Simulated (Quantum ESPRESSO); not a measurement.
## Band extrema and thermoelectric coefficients of AlGaN2 ([0001] superlattice of 4 + 4 bilayers, cell built by hand)

Aim: where do the bands of AlGaN2 ([0001] superlattice of 4 + 4 bilayers, cell built by hand) have their extrema, how heavy are electrons and holes, and what Seebeck coefficient follows?

Program: Quantum ESPRESSO 7.5. Level of theory: DFT PBEsol, scalar-relativistic, plane waves, GBRV ultrasoft pseudopotentials. Results are calculated unless marked as measured.

The structure was built from a prototype and need not be the compound's stable phase.

## Step 1: The structure

The structure is trigonal, space group P3m1 (No. 156). Conventional cell: a = 3.150 Å, b = 3.150 Å, c = 20.412 Å, α = 90.00°, β = 90.00°, γ = 120.00°. Nearest to Ga lie 4 N at 1.91 to 1.93 Å. Ga has 4 N at 1.91 to 1.93 Å nearest. Nearest to Al lie 4 N at 1.91 to 1.93 Å. Nearest to Al lie 4 N at 1.91 to 1.93 Å. Farther neighbours and most contacts between anions are not listed.

## Step 2: A first look on a coarse mesh

A coarse mesh with broad smearing shows cheaply whether there is a gap and how far the cell is from rest. The later settings follow from it.

Contents of probe.in:

```
 &control
    calculation='scf',
    prefix='x',
    outdir='./tmp',
    pseudo_dir='./pseudo',
    tprnfor=.true.,
    tstress=.true.,
    verbosity='high',
 /
 &system
    ibrav=0,
    nat=16,
    ntyp=3,
    ecutwfc=45.0,
    ecutrho=270.0,
    occupations='smearing',
    smearing='gaussian',
    degauss=0.01,
 /
 &electrons
    conv_thr=1.0d-07,
    mixing_beta=0.7,
    electron_maxstep=100,
 /
ATOMIC_SPECIES
 Ga     69.7230  Ga.upf
 Al     26.9815  Al.upf
 N      14.0070  N.upf
CELL_PARAMETERS angstrom
     3.150000000    0.000000000    0.000000000
    -1.575000000    2.727980000    0.000000000
     0.000000000    0.000000000   20.412000000
ATOMIC_POSITIONS crystal
 Ga     0.333333000   0.666667000   0.000000000
 Ga     0.666667000   0.333333000   0.125000000
 Ga     0.333333000   0.666667000   0.250000000
 Ga     0.666667000   0.333333000   0.375000000
 Al     0.333333000   0.666667000   0.500000000
 Al     0.666667000   0.333333000   0.625000000
 Al     0.333333000   0.666667000   0.750000000
 Al     0.666667000   0.333333000   0.875000000
 N      0.333333000   0.666667000   0.093750000
 N      0.666667000   0.333333000   0.218750000
 N      0.333333000   0.666667000   0.343750000
 N      0.666667000   0.333333000   0.468750000
 N      0.333333000   0.666667000   0.593750000
 N      0.666667000   0.333333000   0.718750000
 N      0.333333000   0.666667000   0.843750000
 N      0.666667000   0.333333000   0.968750000
K_POINTS automatic
 6 6 1 0 0 0
```

The run is started by

```console
$ OMP_NUM_THREADS=1 mpirun -n 4 pw.x -nk 4 -in probe.in > probe.out
```

Output:

```text
Program PWSCF v.7.5

     This program is part of the open-source Quantum ESPRESSO suite
     for quantum simulation of materials; please cite
         "P. Giannozzi et al., J. Phys.:Condens. Matter 21 395502 (2009);
         "P. Giannozzi et al., J. Phys.:Condens. Matter 29 465901 (2017);
         "P. Giannozzi et al., J. Chem. Phys. 152 154105 (2020);
     in publications or presentations arising from this work. More details at

     Message from routine setup:
     using ibrav=0 with symmetry is DISCOURAGED, use correct ibrav instead

     G-vector sticks info
     --------------------
     sticks:   dense  smooth     PW     G-vecs:    dense   smooth      PW
     Sum         661     439    127                88761    48315    7969

     Using Slab Decomposition

     bravais-lattice index     =            0
     lattice parameter (alat)  =       5.9526  a.u.
     unit-cell volume          =    1183.6789 (a.u.)^3
     number of atoms/cell      =           16
     number of atomic types    =            3
     number of electrons       =       128.00
     number of Kohn-Sham states=           77
     kinetic-energy cutoff     =      45.0000  Ry
     charge density cutoff     =     270.0000  Ry
     scf convergence threshold =      1.0E-07
     mixing beta               =       0.7000
     number of iterations used =            8  plain     mixing
     Exchange-correlation= SLA  PW   PSX  PSC
                           (   1   4  10   8   0   0   0)

     celldm(1)=   5.952637  celldm(2)=   0.000000  celldm(3)=   0.000000
     celldm(4)=   0.000000  celldm(5)=   0.000000  celldm(6)=   0.000000

     crystal axes: (cart. coord. in units of alat)
               a(1) = (   1.000000   0.000000   0.000000 )
               a(2) = (  -0.500000   0.866025   0.000000 )
               a(3) = (   0.000000   0.000000   6.480000 )

     reciprocal axes: (cart. coord. in units 2 pi/alat)
               b(1) = (  1.000000  0.577350 -0.000000 )
               b(2) = (  0.000000  1.154701  0.000000 )
               b(3) = (  0.000000 -0.000000  0.154321 )

     PseudoPot. # 1 for Ga read from file:
     ./pseudo/Ga.upf
     Pseudo is Ultrasoft + core correction, Zval = 19.0
     Using radial grid of  871 points,  6 beta functions with:
                l(1) =   0
                l(2) =   0
                l(3) =   1
                l(4) =   1
                l(5) =   2
                l(6) =   2
     Q(r) pseudized with  8 coefficients,  rinner =    1.250   1.250   1.250
                                                       1.250   1.250

     PseudoPot. # 2 for Al read from file:
     ./pseudo/Al.upf
     Pseudo is Ultrasoft + core correction, Zval =  3.0
     Using radial grid of  893 points,  3 beta functions with:
                l(1) =   0
                l(2) =   1
                l(3) =   2
     Q(r) pseudized with  8 coefficients,  rinner =    0.900   0.900   0.900
                                                       0.900   0.900

     PseudoPot. # 3 for N  read from file:
     ./pseudo/N.upf
     Pseudo is Ultrasoft + core correction, Zval =  5.0
     Using radial grid of  729 points,  4 beta functions with:
                l(1) =   0
                l(2) =   0
                l(3) =   1
                l(4) =   1
     Q(r) pseudized with  8 coefficients,  rinner =    0.900   0.900   0.900

     atomic species   valence    mass     pseudopotential
     Ga               19.00    69.72300     Ga( 1.00)
     Al                3.00    26.98150     Al( 1.00)
     N                 5.00    14.00700     N ( 1.00)

      6 Sym. Ops. (no inversion) found

                                    s                        frac. trans.

      isym =  1     identity

 cryst.   s( 1) = (     1          0          0      )
                  (     0          1          0      )
                  (     0          0          1      )

 cart.    s( 1) = (  1.0000000  0.0000000  0.0000000 )
                  (  0.0000000  1.0000000  0.0000000 )
                  (  0.0000000  0.0000000  1.0000000 )

      isym =  2     120 deg rotation - cryst. axis [0,0,1]

 cryst.   s( 2) = (     0          1          0      )
                  (    -1         -1          0      )
                  (     0          0          1      )

 cart.    s( 2) = ( -0.5000000 -0.8660254  0.0000000 )
                  (  0.8660254 -0.5000000  0.0000000 )
                  (  0.0000000  0.0000000  1.0000000 )

      isym =  3     120 deg rotation - cryst. axis [0,0,-1]

 cryst.   s( 3) = (    -1         -1          0      )
                  (     1          0          0      )
                  (     0          0          1      )

 cart.    s( 3) = ( -0.5000000  0.8660254  0.0000000 )
                  ( -0.8660254 -0.5000000  0.0000000 )
                  (  0.0000000  0.0000000  1.0000000 )

      isym =  4     inv. 180 deg rotation - cart. axis [1,0,0]

 cryst.   s( 4) = (    -1          0          0      )
                  (     1          1          0      )
                  (     0          0          1      )

 cart.    s( 4) = ( -1.0000000  0.0000000  0.0000000 )
                  (  0.0000000  1.0000000  0.0000000 )
                  (  0.0000000  0.0000000  1.0000000 )

      isym =  5     inv. 180 deg rotation - cryst. axis [0,1,0]

 cryst.   s( 5) = (     1          1          0      )
                  (     0         -1          0      )
                  (     0          0          1      )

 cart.    s( 5) = (  0.5000000  0.8660254  0.0000000 )
                  (  0.8660254 -0.5000000  0.0000000 )
                  (  0.0000000  0.0000000  1.0000000 )

      isym =  6     inv. 180 deg rotation - cryst. axis [1,1,0]

 cryst.   s( 6) = (     0         -1          0      )
                  (    -1          0          0      )
                  (     0          0          1      )

 cart.    s( 6) = (  0.5000000 -0.8660254  0.0000000 )
                  ( -0.8660254 -0.5000000  0.0000000 )
                  (  0.0000000  0.0000000  1.0000000 )

   Cartesian axes

     site n.     atom                  positions (alat units)
         1        Ga     tau(   1) = (  -0.0000005   0.5773506   0.0000000  )
         2        Ga     tau(   2) = (   0.5000005   0.2886748   0.8100000  )
         3        Ga     tau(   3) = (  -0.0000005   0.5773506   1.6200000  )
         4        Ga     tau(   4) = (   0.5000005   0.2886748   2.4300000  )
         5        Al     tau(   5) = (  -0.0000005   0.5773506   3.2400000  )
         6        Al     tau(   6) = (   0.5000005   0.2886748   4.0500000  )
[...]
1.0000   1.0000   1.0000   1.0000   1.0000   1.0000   1.0000   1.0000
[...]
0.0000   0.0000   0.0000   0.0000   0.0000

          k = 0.0000 0.1925 0.0000 (  6057 PWs)   bands (ev):

[...]
16.9880  17.0995  17.3264  17.3753  17.5490

     occupation numbers
[...]
0.0000   0.0000   0.0000   0.0000   0.0000

          k = 0.0000 0.3849 0.0000 (  6051 PWs)   bands (ev):

[...]
15.8519  16.7334  16.8230  17.4397  17.5304

     occupation numbers
[...]
0.0000   0.0000   0.0000   0.0000   0.0000

          k = 0.0000-0.5774 0.0000 (  6014 PWs)   bands (ev):

[...]
15.7288  17.0574  17.1780  17.3703  17.3918

     occupation numbers
[...]
0.0000   0.0000   0.0000   0.0000   0.0000

          k = 0.1667 0.2887 0.0000 (  6063 PWs)   bands (ev):

[...]
16.6619  16.8657  17.0134  17.1006  17.2041

     occupation numbers
[...]
0.0000   0.0000   0.0000   0.0000   0.0000

          k = 0.1667 0.4811 0.0000 (  6008 PWs)   bands (ev):

[...]
16.3868  16.7754  16.9577  17.4535  17.5666

     occupation numbers
[...]
0.0000   0.0000   0.0000   0.0000   0.0000

          k = 0.3333 0.5774 0.0000 (  5928 PWs)   bands (ev):

[...]
16.7710  16.7789  16.8350  16.8478  17.2130

     occupation numbers
[...]
1.0000   1.0000   1.0000   1.0000   1.0000   1.0000   1.0000   1.0000
     1.0000   1.0000   1.0000   1.0000   1.0000   1.0000   1.0000   1.0000
     1.0000   1.0000   1.0000   1.0000   1.0000   1.0000   1.0000   1.0000
     1.0000   1.0000   1.0000   1.0000   1.0000   1.0000   1.0000   1.0000
     1.0000   1.0000   1.0000   1.0000   1.0000   1.0000   1.0000   1.0000
     1.0000   1.0000   1.0000   1.0000   1.0000   1.0000   1.0000   1.0000
     1.0000   1.0000   1.0000   1.0000   1.0000   1.0000   1.0000   1.0000
     0.0000   0.0000   0.0000   0.0000   0.0000   0.0000   0.0000   0.0000
     0.0000   0.0000   0.0000   0.0000   0.0000

     the Fermi energy is    10.2230 ev

!    total energy              =   -1848.54694509 Ry
     estimated scf accuracy    <       0.00000003 Ry
     smearing contrib. (-TS)   =      -0.00000000 Ry
     internal energy E=F+TS    =   -1848.54694509 Ry

     The total energy is F=E-TS. E is the sum of the following terms:
     one-electron contribution =   -4190.63111500 Ry
     hartree contribution      =    2162.81989334 Ry
     xc contribution           =    -253.04116185 Ry
     ewald contribution        =     432.30543842 Ry

     convergence has been achieved in  29 iterations

     Forces acting on atoms (cartesian axes, Ry/au):

     atom    1 type  1   force =     0.00000000    0.00000000   -0.00803153
     atom    2 type  1   force =     0.00000000    0.00000000   -0.00892939
     atom    3 type  1   force =     0.00000000    0.00000000   -0.00970116
     atom    4 type  1   force =     0.00000000    0.00000000   -0.00530216
     atom    5 type  2   force =     0.00000000   -0.00000000   -0.00911110
     atom    6 type  2   force =     0.00000000    0.00000000   -0.00891807
     atom    7 type  2   force =     0.00000000    0.00000000   -0.00901904
     atom    8 type  2   force =     0.00000000    0.00000000   -0.01274655
     atom    9 type  3   force =     0.00000000    0.00000000    0.00875620
     atom   10 type  3   force =     0.00000000    0.00000000    0.00880434
     atom   11 type  3   force =     0.00000000    0.00000000    0.00833972
     atom   12 type  3   force =     0.00000000    0.00000000    0.04573091
     atom   13 type  3   force =     0.00000000    0.00000000    0.00921158
     atom   14 type  3   force =     0.00000000    0.00000000    0.00902183
     atom   15 type  3   force =     0.00000000    0.00000000    0.00914595
     atom   16 type  3   force =     0.00000000    0.00000000   -0.02725154
     The non-local contrib.  to forces
[...]
The ionic contribution  to forces
[...]
The local contribution  to forces
[...]
The core correction contribution to forces
[...]
The Hubbard contrib.    to forces
[...]
The SCF correction term to forces
[...]
atom    9 type  3   force =     0.00000000   -0.00000000    0.00000593
     atom   10 type  3   force =    -0.00000000    0.00000000   -0.00033310
     atom   11 type  3   force =    -0.00000000    0.00000000    0.00001309
     atom   12 type  3   force =    -0.00000000    0.00000000    0.00017522
     atom   13 type  3   force =    -0.00000000    0.00000000   -0.00000963
     atom   14 type  3   force =    -0.00000000    0.00000000    0.00004284
     atom   15 type  3   force =     0.00000000   -0.00000000    0.00000697
     atom   16 type  3   force =     0.00000000   -0.00000000    0.00010591

     Total force =     0.063091     Total SCF correction =     0.001871

     Computing stress (Cartesian axis) and pressure

          total   stress  (Ry/bohr**3)                   (kbar)     P=       -4.35
  -0.00007196  -0.00000000   0.00000000          -10.59       -0.00        0.00
   0.00000000  -0.00007196   0.00000000            0.00      -10.59        0.00
   0.00000000   0.00000000   0.00005529            0.00        0.00        8.13

     kinetic stress (kbar)  15476.09      0.00      0.00
                                0.00  15476.09     -0.00
                                0.00     -0.00  15474.70

     local   stress (kbar)-355756.48     -0.07      0.00
                               -0.07-355756.56     -0.00
                                0.00     -0.00 349356.55

     nonloc. stress (kbar)   6421.12     -0.00      0.00
                                0.00   6421.12     -0.00
                                0.00     -0.00   6425.05

     hartree stress (kbar) 206808.79      0.00      0.00
                                0.00 206808.79      0.00
                                0.00      0.00-144826.95

     exc-cor stress (kbar)  -3180.57      0.00     -0.00
                                0.00  -3180.57      0.00
                               -0.00      0.00  -3179.75

     corecor stress (kbar)  -5508.71     -0.00      0.00
                               -0.00  -5508.71     -0.00
                                0.00     -0.00  -5509.01

     ewald   stress (kbar) 135729.17      0.09     -0.00
                                0.09 135729.27      0.00
                               -0.00      0.00-217732.44

     hubbard stress (kbar)      0.00      0.00      0.00
                                0.00      0.00      0.00
                                0.00      0.00      0.00

     DFT-D   stress (kbar)      0.00      0.00      0.00
                                0.00      0.00      0.00
                                0.00      0.00      0.00

     XDM     stress (kbar)      0.00      0.00      0.00
                                0.00      0.00      0.00
                                0.00      0.00      0.00

     dft-nl  stress (kbar)      0.00      0.00      0.00
                                0.00      0.00      0.00
                                0.00      0.00      0.00

     TS-vdW  stress (kbar)      0.00      0.00      0.00
                                0.00      0.00      0.00
                                0.00      0.00      0.00

     MDB     stress (kbar)      0.00      0.00      0.00
                                0.00      0.00      0.00
                                0.00      0.00      0.00

     3D-RISM stress (kbar)      0.00      0.00      0.00
                                0.00      0.00      0.00
                                0.00      0.00      0.00

     Writing all to output data dir ./tmp/x.save/ :
     XML data file, charge density, pseudopotentials, collected wavefunctions

   JOB DONE.
```

Wall time 2.4 min (4 MPI ranks of Arm Neoverse V1, shared host); peak memory 0.21 GiB.

A gap read on the k-mesh alone can miss the band edges.

This step gave:

```yaml
free_energy: -25150.7625 eV
energy_per_atom: -1571.9227 eV
volume_per_atom: 10.96 Å³
pressure: -0.4350 GPa
gap_on_the_ground_state_mesh: 2.551 eV
```

Force by atom:

```csv
atom,x (eV/Å),y (eV/Å),z (eV/Å),size
Ga1,0.00,0.00,-0.21,0.21
Ga2,0.00,0.00,-0.23,0.23
Ga3,0.00,0.00,-0.25,0.25
Ga4,0.00,0.00,-0.14,0.14
Al5,0.00,0.00,-0.23,0.23
Al6,0.00,0.00,-0.23,0.23
Al7,0.00,0.00,-0.23,0.23
Al8,0.00,0.00,-0.33,0.33
N9,0.00,0.00,0.23,0.23
N10,0.00,0.00,0.23,0.23
N11,0.00,0.00,0.21,0.21
N12,0.00,0.00,1.18,1.18
N13,0.00,0.00,0.24,0.24
N14,0.00,0.00,0.23,0.23
N15,0.00,0.00,0.24,0.24
N16,0.00,0.00,-0.70,0.70
```

The cell starts near rest (-0.4 GPa), and the mesh shows a gap of 2.55 eV.

(Continued in part 2 of 7.)

[Launcher and loader lines and one remark on files are left out of these logs.]

[Logs are printed without paths, hosts, clocks, repeated set-up lines and the standing remarks that a program may print on its own settings, such as how far it seeks lower states.]

[Hosts, paths, dates, database ids (printed as entryN), source tags and the programs' standing remarks are cut or masked in the printed files.]
